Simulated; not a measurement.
# 1T-IrSe2 bilayer (AA) in a perpendicular field, part 2 of 3

What dipole does a perpendicular field induce in the 1T-IrSe2 bilayer (AA)? A positive field points along +c.

Plane-wave DFT, PBE-D3(BJ), built-in PAW.

So far. Step 2 (Relaxing the slab): The lattice constant a goes from 3.560 to 3.667 Å.

**3. Atoms held, field 0**

A sawtooth potential applies the field, turning back in the middle of the vacuum. With the dipole correction the typed value is the field outside the slab. The induced dipole is small, so the SCF threshold is tight.

The cell differs from the one that the last finished run ended in (c 48.414 → 25.606 Å).

input.yaml reads:

```yaml
crystal:
  lattice:
    - [3.6674947843, 0.0, 0.0]
    - [-1.8337473922, 3.1761436515, 0.0]
    - [0.0, 0.0, 25.6058884551]
  atoms:
    - { symbol: Se, position: [0.6666666667, 0.3333333333, 0.351481653] }
    - { symbol: Ir, position: [0.0, 0.0, 0.4025717404] }
    - { symbol: Se, position: [0.3333333333, 0.6666666667, 0.4544244374] }
    - { symbol: Se, position: [0.6666666667, 0.3333333333, 0.5455755626] }
    - { symbol: Ir, position: [0.0, 0.0, 0.5974282596] }
    - { symbol: Se, position: [0.3333333333, 0.6666666667, 0.648518347] }
kpoints:
  mp_grid: { grid: [18, 18, 1] }
  band_path:
    path: [[0, 0, 0], [0.5, 0, 0], [0.33333333, 0.33333333, 0], [0, 0, 0]]
    npoints: 16
hamiltonian:
  xc: pbe
  dispersion: d3bj
scf:
  occupations: { method: fermi_dirac, width: 0.05 }
  convergence: { dr2_threshold: 1.0e-10 }
efield:
  axis: 3
  dipole_correction: true
  ramp_position: 0.97
  ramp_width: 0.06
  amplitude: 0
output:
  dos: { projected: true, e_range: [-6, 5] }
  bader: true
  write_potential: true
  write_density: true
  volumetric_format: npy
  elf: true
```

Launch:

```
dft run input.yaml --threads 4 --pin off --max-ram 12288MiB --backend cpu --events-out ev --progress --plain --runs-dir out
```

Numbers of over 12 decimals in the logs are rounded to 6 here.

Log:

```text
[...]
Crystal: 6 atoms, lattice volume = 298.270 Å³
Basis set: ecut = 420 eV, 5833 PW (Γ)
Bands: 59, of which v1, the nominal top of the filled ones, is band 49 counted from 1 (48 counted from 0)
Symmetry: 6 space group operations
k-points: 37 of 324 (time reversal used)
[...]
SCF iter   1: F=—  HF=-45750.518411 eV  |F-HF|=—  |Δ(HF+E_count)|=         —  Δρ=2.58e-3  dr2=2.43e-2  ethr=1.77e-3  p=0.000 e·Å  D=7.50e-16 V/Å  ΔV_dip=-0.00 eV  dr2_dipole=1.92e-6  V_vac-E_F(+/−)=5.19/5.19 eV  ⟨swp⟩=7.4  Hψ=8439  notcnv=0  defer=47
efield: sawtooth ramp at fractional position 0.9700 (set: `efield.ramp_position`, or a place that a band, a saddle search or an elastic batch's reference lends), width 0.0600; the density the first Hamiltonian is built on has a dipole p = 0.000 e·Å; the dipole correction subtracts the counter field D = 7.50e-16 V/Å, which shifts the + side's vacuum level by -0.00 eV against the − side's; the planar-averaged density in the ramp window peaks in size at 5.3e-6 e/Å³
[...]
SCF iter   2: F=—  HF=-45750.515363 eV  |F-HF|=—  |Δ(HF+E_count)|=   3.05e-3  Δρ=8.74e-4  dr2=5.17e-3  ethr=2.48e-5  p=0.000 e·Å  D=7.57e-6 V/Å  ΔV_dip=-0.00 eV  dr2_dipole=2.30e-6  V_vac-E_F(+/−)=5.27/5.27 eV  ⟨swp⟩=2.9  Hψ=5003  notcnv=0  defer=185
[...]
SCF iter  11: F=-45750.514863 eV  HF=-45750.514863 eV  |F-HF|=0.00e0  |Δ(HF+E_count)|=  5.09e-11  Δρ=5.40e-8  dr2=1.07e-11  ethr=1.00e-12  p=0.000 e·Å  D=2.08e-9 V/Å  ΔV_dip=-0.00 eV  dr2_dipole=3.10e-14  V_vac-E_F(+/−)=5.24/5.24 eV  ⟨swp⟩=12.0  Hψ=6892  notcnv=0
SCF 1 converged in 11 iterations: F = -45750.514863 eV  dr2 = 1.07e-11
[...]
NSCF: frozen V_eff on 49 k-points
efield: sawtooth ramp at fractional position 0.9700 (kept from the solve that this one continues, or follows in the run), width 0.0600; the density the first Hamiltonian is built on has a dipole p = 0.000 e·Å; the dipole correction subtracts the counter field D = 2.08e-9 V/Å, which shifts the + side's vacuum level by -0.00 eV against the − side's; the planar-averaged density in the ramp window peaks in size at 3.0e-6 e/Å³
[...]
SCF converged after 11 iterations
Free energy (F): -45750.514863 eV
[...]
Internal energy: -45750.462456 eV  (E = F + TS)
E sigma→0 (E₀):  -45750.488660 eV
Entropy (-TS):   -0.052408 eV (-8.735 meV/atom)
Fermi energy:    1.982990 eV
Dipole field:    D = 0.000000 V/Å  (p = 0.000000 e·Å, saw-weighted, corrected)
Work function:   Φ+ = 5.2397 eV   Φ− = 5.2397 eV
Levels:          The Fermi level and band energies are counted from a zero that moves with the ramp; work functions are not
[...]
--- Band table (eV; the first three rows and the last of 37) ---
  k-point 0: bands = [... 45 lower, 1.4323, 1.4323, 1.7939, 1.7939, 2.3832, 5.0467, 5.0467, 5.6574, ... 6 higher]
  k-point 1: bands = [... 45 lower, 1.4945, 1.5303, 1.8401, 1.9037, 2.6003, 4.7902, 4.9747, 5.3814, ... 6 higher]
  k-point 2: bands = [... 45 lower, 1.5979, 1.6204, 1.9434, 2.0246, 2.8448, 4.4197, 4.8078, 4.8122, ... 6 higher]
  k-point 36: bands = [... 45 lower, 0.3254, 1.4286, 1.4286, 1.7994, 1.7994, 3.9308, 3.9308, 4.9597, ... 6 higher]
--- Bader charges: 6 sites ---
  site symbol  charge [e]  shift [e]
     0     Se     -0.0880     0.0026
     1     Ir      0.1845     0.0050
     2     Se     -0.0964     0.0025
     3     Se     -0.0964     0.0025
     4     Ir      0.1845     0.0050
     5     Se     -0.0880     0.0026
  estimated error of the sums over rays = 4.2e-4 e
```

It took 38 s on 4 threads of Arm Neoverse V2, shared host; peak memory 1.1 GiB.

This step gave:

| Property | Result |
| --- | --- |
| energy at zero smearing | -45750.4887 eV |
| work function, upper face | 5.240 eV |
| dipole along the normal | 3.23e-7 e·Å |

Running mean over a fixed 2.7 Å (it still follows the layers) of the planar mean; the ramp of the sawtooth is left out. Table of electron's electrostatic potential energy less the Fermi level by z:

```csv
z (Å),electron's electrostatic potential energy less the Fermi level (eV)
3.0,5.24
3.5,5.24
4.0,5.24
4.5,5.24
5.0,5.24
5.5,5.23
6.0,5.20
6.5,5.05
7.0,4.41
7.5,3.04
8.0,1.34
8.5,-1.03
9.0,-4.04
9.5,-6.68
10.0,-7.77
10.5,-7.85
11.0,-7.15
11.5,-4.98
12.0,-2.64
12.5,-1.47
13.0,-1.38
13.5,-2.29
14.0,-4.42
14.5,-6.82
15.0,-7.80
15.5,-7.84
16.0,-7.05
16.5,-4.68
17.0,-1.63
17.5,0.928
18.0,2.70
18.5,4.16
19.0,4.98
19.5,5.18
20.0,5.23
20.5,5.24
21.0,5.24
21.5,5.24
22.0,5.24
22.5,5.24
```

The density of states has structure finer than the step of the table below, so its rows give means over 0.2 eV, whole bins alone (the curve runs from -6 to 1.99 eV). Peaks (eV: height): -5.12: 10.9, -4.73: 10.9, -4.57: 11.9, -4.43: 12.2, -3.82: 18.5, -3.44: 20.5, -1.51: 16.0.

Density of states against energy, zero at the Fermi level; means over each step:

```csv
energy (eV),density of states (states/eV a cell)
-5.8,6.08
-5.6,1.87
-5.4,3.01
-5.2,6.32
-5.0,5.61
-4.8,7.89
-4.6,8.92
-4.4,8.09
-4.2,3.68
-4.0,3.82
-3.8,5.21
-3.6,3.30
-3.4,9.58
-3.2,5.03
-3.0,3.46
-2.8,4.06
-2.6,4.44
-2.4,4.26
-2.2,4.20
-2.0,2.24
-1.8,2.59
-1.6,10.5
-1.4,7.99
-1.2,6.62
-1.0,6.79
-0.8,5.86
-0.6,5.24
-0.4,6.27
-0.2,6.46
0.0,6.71
0.2,2.19
0.4,1.71
0.6,1.06
0.8,1.24
1.0,0
1.2,0
1.4,0
1.6,0
1.8,2.58
```

Projected DOS per atom over height of the atomic layer and energy from the Fermi level. Layers: Se Ir Se Se Ir Se from below.

Ten even steps from '_' (0.00 states/eV) to '@' (3.50 states/eV), each cell a mean:
```
....____....
____________
____________
____________
____________
::--::::--::
::==::::==::
..==....==..
::++....++::
..@@....@@..
..::....::..
..::....::..
..::....::..
..::....::..
::==::::==::
::::....::::
::::____::::
::==::::==::
--++::::++--
::--::::--::
__........__
..::----::..
```
Columns: height of the atomic layer (Å) from 9 to 16.6 (not evenly spaced); rows upwards: energy from the Fermi level (eV) from -5.96 to 1.96.

Electronic bands along the path, in eV, zero at the Fermi level:

```csv
point,band 46,band 47,band 48,band 49,band 50,band 51,band 52,band 53
Γ,-0.55,-0.55,-0.19,-0.19,0.40,3.06,3.06,3.67
halfway,-0.58,-0.37,-0.06,-0.03,0.44,1.74,2.53,2.70
M,-1.30,-1.30,-1.15,-1.10,-1.04,2.67,2.69,3.39
halfway,-1.49,-0.96,-0.81,-0.50,-0.23,2.27,2.40,2.61
K,-1.66,-0.55,-0.55,-0.18,-0.18,1.95,1.95,2.98
halfway,-0.92,-0.38,-0.07,-0.04,0.43,2.04,2.17,2.28
Γ,-0.55,-0.55,-0.19,-0.19,0.40,3.06,3.06,3.67
```

Valence density in the ca plane at fractional y = 0.000, with atoms of Ir within 0.2 Å of it. It is the smooth field of the valence electrons, not physical close to the nuclei.

Values in e/Å³, 6 rows by 16 columns, each cell a mean:
```
0.0 0.0 0.0 0.0 0.0 0.0 0.0 0.3 4.8 3.3 0.2 0.0 0.3 4.6 3.5 0.2
0.0 0.0 0.0 0.0 0.0 0.0 0.1 0.3 0.8 0.6 0.2 0.1 0.2 0.8 0.6 0.2
0.0 0.0 0.0 0.0 0.0 0.0 0.1 0.3 0.3 0.3 0.3 0.2 0.3 0.3 0.3 0.3
0.0 0.0 0.0 0.0 0.0 0.0 0.1 0.3 0.3 0.3 0.3 0.1 0.3 0.3 0.3 0.3
0.0 0.0 0.0 0.0 0.0 0.0 0.0 0.2 1.6 1.1 0.2 0.1 0.2 1.5 1.2 0.2
0.0 0.0 0.0 0.0 0.0 0.0 0.0 0.3 6.0 4.2 0.2 0.0 0.3 5.8 4.4 0.2
```
Columns run along c (16.0 Å, from fractional 0.06 to 0.69 of the cell), rows up along a (3.7 Å). Atoms in or near the plane, at fractional coordinates: Ir at (0.40, 0.00), Ir at (0.60, 0.00).

Electrostatic potential energy in the ca plane at fractional y = 0.000, with atoms of Ir within 0.2 Å of it. With pseudopotentials it is smooth inside the atoms' cores, unlike the true potential.

Ten even steps from '0' (-57 eV) to '9' (7 eV), each cell a mean:
```
99999999999999999999983000389999999720005899
99999999999999999999986213689999999852137999
99999999999999999999998777899999999987778999
99999999999999999999889999988999998899999889
99999999999999999998889999988899988899998889
99999999999999999999889999988999988899998889
99999999999999999999998888899999999988889999
99999999999999999999997545799999999875468999
99999999999999999999984001589999999730016899
99999999999999999999972000389999999610004899
```
Columns run along c (16.0 Å, from fractional 0.06 to 0.69 of the cell; values clipped at the 3rd and 97th percentile), rows up along a (3.7 Å). Atoms in or near the plane, at fractional coordinates: Ir at (0.40, 0.00), Ir at (0.60, 0.00).

ELF in the ca plane at fractional y = 0.000, with atoms of Ir within 0.2 Å of it. It is the smooth field of the valence electrons, not physical close to the nuclei.

Ten even steps from '0' (0.00) to '9' (0.67), each cell a mean:
```
00000000000000000002358989843100024589897431
00000000000000000013444797444200124458964432
00000000000000001346664454466421256644545665
00000000000000013688886434688742588853347888
00000000000000125899986323789853699863247899
00000000000000024799986424689843589863247899
00000000000000012467875444577631378754446787
00000000000000000124554675455310145446754553
00000000000000000012346999643100023479985431
00000000000000000002359869953100024698698531
```
Columns run along c (16.0 Å, from fractional 0.06 to 0.69 of the cell), rows up along a (3.7 Å). Atoms in or near the plane, at fractional coordinates: Ir at (0.40, 0.00), Ir at (0.60, 0.00).

The work function of the upper face is 5.24 eV.

**4. Atoms held, field 0.03 V/Å**

input.yaml, as its differences from that of step 3:

```diff
@@ -28,6 +28,4 @@
   ramp_width: 0.06
-  amplitude: 0
+  amplitude: 0.03
 output:
-  dos: { projected: true, e_range: [-6, 5] }
-  bader: true
   write_potential: true
@@ -35,2 +33 @@
   volumetric_format: npy
-  elf: true
```

Log:

```text
[...]
Crystal: 6 atoms, lattice volume = 298.270 Å³
Basis set: ecut = 420 eV, 5833 PW (Γ)
Bands: 59, of which v1, the nominal top of the filled ones, is band 49 counted from 1 (48 counted from 0)
Symmetry: 6 space group operations
k-points: 37 of 324 (time reversal used)
[...]
k-point 0: bands = [... 45 lower, 1.4322, 1.4322, 1.7939, 1.7939, 2.3831, 5.0466, 5.0466, 5.6573, ... 6 higher]
  k-point 1: bands = [... 45 lower, 1.4944, 1.5303, 1.8401, 1.9037, 2.6003, 4.7902, 4.9747, 5.3814, ... 6 higher]
  k-point 2: bands = [... 45 lower, 1.5978, 1.6203, 1.9434, 2.0245, 2.8448, 4.4196, 4.8078, 4.8121, ... 6 higher]
  k-point 36: bands = [... 45 lower, 0.3254, 1.4283, 1.4289, 1.7989, 1.7999, 3.9300, 3.9315, 4.9593, ... 6 higher]
[key lines of the parts left out:]
SCF converged after 12 iterations
Free energy (F): -45750.515152 eV
Fermi energy:    1.982949 eV
Dipole field:    D = 0.011685 V/Å  (p = 0.019260 e·Å, saw-weighted, corrected)
```

It took 27 s on 4 threads; peak memory 1.1 GiB; 1.8 min of CPU time.

The dipole is 0.0193 e·Å.

**5. Single point, field -0.03 V/Å**

input.yaml, as its differences from that of step 4:

```diff
@@ -28,3 +28,3 @@
   ramp_width: 0.06
-  amplitude: 0.03
+  amplitude: -0.03
 output:
```

Log:

```text
[...]
Crystal: 6 atoms, lattice volume = 298.270 Å³
Basis set: ecut = 420 eV, 5833 PW (Γ)
Bands: 59, of which v1, the nominal top of the filled ones, is band 49 counted from 1 (48 counted from 0)
Symmetry: 6 space group operations
k-points: 37 of 324 (time reversal used)
[...]
k-point 0: bands = [... 45 lower, 1.4322, 1.4322, 1.7939, 1.7939, 2.3831, 5.0466, 5.0466, 5.6573, ... 6 higher]
  k-point 1: bands = [... 45 lower, 1.4944, 1.5303, 1.8401, 1.9037, 2.6003, 4.7902, 4.9747, 5.3814, ... 6 higher]
  k-point 2: bands = [... 45 lower, 1.5978, 1.6203, 1.9434, 2.0245, 2.8448, 4.4196, 4.8078, 4.8121, ... 6 higher]
  k-point 36: bands = [... 45 lower, 0.3254, 1.4283, 1.4289, 1.7989, 1.7999, 3.9300, 3.9315, 4.9593, ... 6 higher]
[key lines of the parts left out:]
SCF converged after 12 iterations
Free energy (F): -45750.515152 eV
Fermi energy:    1.982949 eV
Dipole field:    D = -0.011684 V/Å  (p = -0.019260 e·Å, saw-weighted, corrected)
```

Wall time 27 s (4 threads); peak memory 1.1 GiB.

The dipole is -0.0193 e·Å.

**6. Single point, field 0.15 V/Å**

input.yaml, as its differences from that of step 5:

```diff
@@ -28,3 +28,3 @@
   ramp_width: 0.06
-  amplitude: -0.03
+  amplitude: 0.15
 output:
```

Log:

```text
[...]
Crystal: 6 atoms, lattice volume = 298.270 Å³
Basis set: ecut = 420 eV, 5833 PW (Γ)
Bands: 59, of which v1, the nominal top of the filled ones, is band 49 counted from 1 (48 counted from 0)
Symmetry: 6 space group operations
k-points: 37 of 324 (time reversal used)
[...]
k-point 0: bands = [... 45 lower, 1.4312, 1.4312, 1.7928, 1.7928, 2.3820, 5.0456, 5.0456, 5.6563, ... 6 higher]
  k-point 1: bands = [... 45 lower, 1.4933, 1.5292, 1.8390, 1.9027, 2.5992, 4.7890, 4.9736, 5.3803, ... 6 higher]
  k-point 2: bands = [... 45 lower, 1.5966, 1.6193, 1.9423, 2.0236, 2.8437, 4.4183, 4.8067, 4.8110, ... 6 higher]
  k-point 36: bands = [... 45 lower, 0.3244, 1.4259, 1.4292, 1.7958, 1.8008, 3.9261, 3.9332, 4.9568, ... 6 higher]
[key lines of the parts left out:]
SCF converged after 12 iterations
Free energy (F): -45750.522086 eV
Fermi energy:    1.981877 eV
Dipole field:    D = 0.058427 V/Å  (p = 0.096308 e·Å, saw-weighted, corrected)
```

It took 27 s on 4 threads; peak memory 1.1 GiB; 1.8 min of CPU time.

The dipole is 0.0963 e·Å.

**7. Single point, field 0.25 V/Å**

input.yaml, as its differences from that of step 6:

```diff
@@ -28,3 +28,3 @@
   ramp_width: 0.06
-  amplitude: 0.15
+  amplitude: 0.25
 output:
```

Log:

```text
[...]
Crystal: 6 atoms, lattice volume = 298.270 Å³
Basis set: ecut = 420 eV, 5833 PW (Γ)
Bands: 59, of which v1, the nominal top of the filled ones, is band 49 counted from 1 (48 counted from 0)
Symmetry: 6 space group operations
k-points: 37 of 324 (time reversal used)
[...]
k-point 0: bands = [... 45 lower, 1.4292, 1.4292, 1.7908, 1.7908, 2.3799, 5.0436, 5.0436, 5.6543, ... 6 higher]
  k-point 1: bands = [... 45 lower, 1.4913, 1.5271, 1.8370, 1.9008, 2.5971, 4.7867, 4.9716, 5.3782, ... 6 higher]
  k-point 2: bands = [... 45 lower, 1.5942, 1.6173, 1.9404, 2.0218, 2.8417, 4.4158, 4.8047, 4.8088, ... 6 higher]
  k-point 36: bands = [... 45 lower, 0.3226, 1.4228, 1.4283, 1.7922, 1.8005, 3.9217, 3.9336, 4.9535, ... 6 higher]
[key lines of the parts left out:]
SCF converged after 12 iterations
Free energy (F): -45750.534928 eV
Fermi energy:    1.979876 eV
Dipole field:    D = 0.097396 V/Å  (p = 0.160543 e·Å, saw-weighted, corrected)
```

It took 28 s on 4 threads; peak memory 1.1 GiB.

The dipole is 0.161 e·Å.

**8. Single point, field -0.25 V/Å**

input.yaml, as its differences from that of step 7:

```diff
@@ -28,4 +28,6 @@
   ramp_width: 0.06
-  amplitude: 0.25
+  amplitude: -0.25
 output:
+  dos: { projected: true, e_range: [-6, 5] }
+  bader: true
   write_potential: true
@@ -33 +35,2 @@
   volumetric_format: npy
+  elf: true
```

Log:

```text
[...]
Crystal: 6 atoms, lattice volume = 298.270 Å³
Basis set: ecut = 420 eV, 5833 PW (Γ)
Bands: 59, of which v1, the nominal top of the filled ones, is band 49 counted from 1 (48 counted from 0)
Symmetry: 6 space group operations
k-points: 37 of 324 (time reversal used)
[...]
k-point 36: bands = [... 45 lower, 0.3226, 1.4228, 1.4283, 1.7922, 1.8005, 3.9217, 3.9336, 4.9535, ... 6 higher]
--- Bader charges: 6 sites ---
  site symbol  charge [e]  shift [e]
     0     Se     -0.0715     0.0026
     1     Ir      0.1837     0.0050
     2     Se     -0.0958     0.0024
     3     Se     -0.0971     0.0025
     4     Ir      0.1853     0.0051
     5     Se     -0.1046     0.0026
  estimated error of the sums over rays = 4.3e-4 e
[key lines of the parts left out:]
SCF converged after 12 iterations
Free energy (F): -45750.534928 eV
Fermi energy:    1.979876 eV
Dipole field:    D = -0.097397 V/Å  (p = -0.160543 e·Å, saw-weighted, corrected)
```

The job ended after 39 s (4 threads; peak memory 1.1 GiB; 2.6 min of CPU time).

The dipole is -0.161 e·Å.

**9. Response, atoms held**

This step: plane-wave DFT, PBE-D3(BJ), built-in PAW; response to a field along the normal, atoms held.

The dipoles give the slope, and the difference of two potentials shows where the field is screened.

Numbers from this step:

| Property | Result |
| --- | --- |
| equivalent conductor thickness p/(ε₀AE) | 9.973 Å |
| distance between the outer atoms | 7.606 Å |

Table of dipole of the cell by applied field:

```csv
applied field (V/Å),dipole of the cell (e·Å)
-0.250,-0.161
-0.030,-0.0193
0.000,3.2e-7
0.030,0.0193
0.150,0.0963
0.250,0.161
```

Local field over the applied field, running mean. From the potentials at -0.03 and 0.03 V/Å; running mean over 2.5 Å. The local field over applied field by z:

z (Å), local field over applied field and a bar from the least value:
```
        5      0.994 ##############################
        6      0.958 #############################
        7      0.780 ########################
        8      0.442 ##############
        9      0.137 #####
       10      0.025 #
       11     -0.002 
       12     -0.010 
       13     -0.015 
       14     -0.008 
       15      0.004 #
       16      0.047 ##
       17      0.241 ########
       18      0.579 ##################
       19      0.877 ##########################
       20      0.980 #############################
       21      0.997 ##############################
```

(Continued in part 3 of 3.)

[Logs are printed without paths, hosts, clocks, repeated set-up lines and the standing remarks that a program may print on its own settings, such as how far it seeks lower states.]

[Hosts, paths, dates, database ids (printed as entryN), source tags and the programs' standing remarks are cut or masked in the printed files.]

[Maps of the electrostatic potential energy from the program leave out the sawtooth potential of an applied field or a dipole correction, so their vacuum need not be flat; planar profiles and work functions include it.]
